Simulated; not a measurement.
Computed results, one entry a study.

```
! title: 2H-NbSTe bilayer (2H stacking) in a perpendicular field
! method: plane-wave DFT, LDA, built-in PAW (and 2 further levels or steps)
! program: unnamed code
! settings of one run: cutoff 420 eV, 18×18×1 k-mesh, smearing width 0.05 eV, 2 layers, stack 2H-NbSTe bilayer (2H stacking)
! cost: 9 runs, 6.2 min in all on 4 threads of Intel Xeon Platinum 8488C (Sapphire Rapids), shared host (the runs of this entry)
! notes: The program’s warnings: xc potential rough in thin density. There is no gap over 0.03 eV, with or without the field. The first relaxation ran with spin and lost its moment, and the later runs have none; other magnetic states were not tried. Spin-orbit coupling is left out, which matters for the bands of elements this heavy.
! gap without field: none
! work function, upper face: 5.70 eV
! step between the vacuum levels: 0.507 eV
! equivalent conductor thickness, atoms held: 12.1 Å
CELL_PARAMETERS angstrom
3.44720 0.00000 0.00000
-1.72360 2.98536 0.00000
0.00000 0.00000 27.74859
ATOMIC_POSITIONS crystal
Te 0.33333 0.66667 0.32434
Nb 0.00000 0.00000 0.39414
S 0.33333 0.66667 0.44503
Te 0.00000 0.00000 0.55514
Nb 0.33333 0.66667 0.62553
S 0.00000 0.00000 0.67566
```

[Logs are printed without paths, hosts, clocks, repeated set-up lines and the standing remarks that a program may print on its own settings, such as how far it seeks lower states.]

[Hosts, paths, dates, database ids (printed as entryN), source tags and the programs' standing remarks are cut or masked in the printed files.]

[Maps of the electrostatic potential energy from the program leave out the sawtooth potential of an applied field or a dipole correction, so their vacuum need not be flat; planar profiles and work functions include it.]
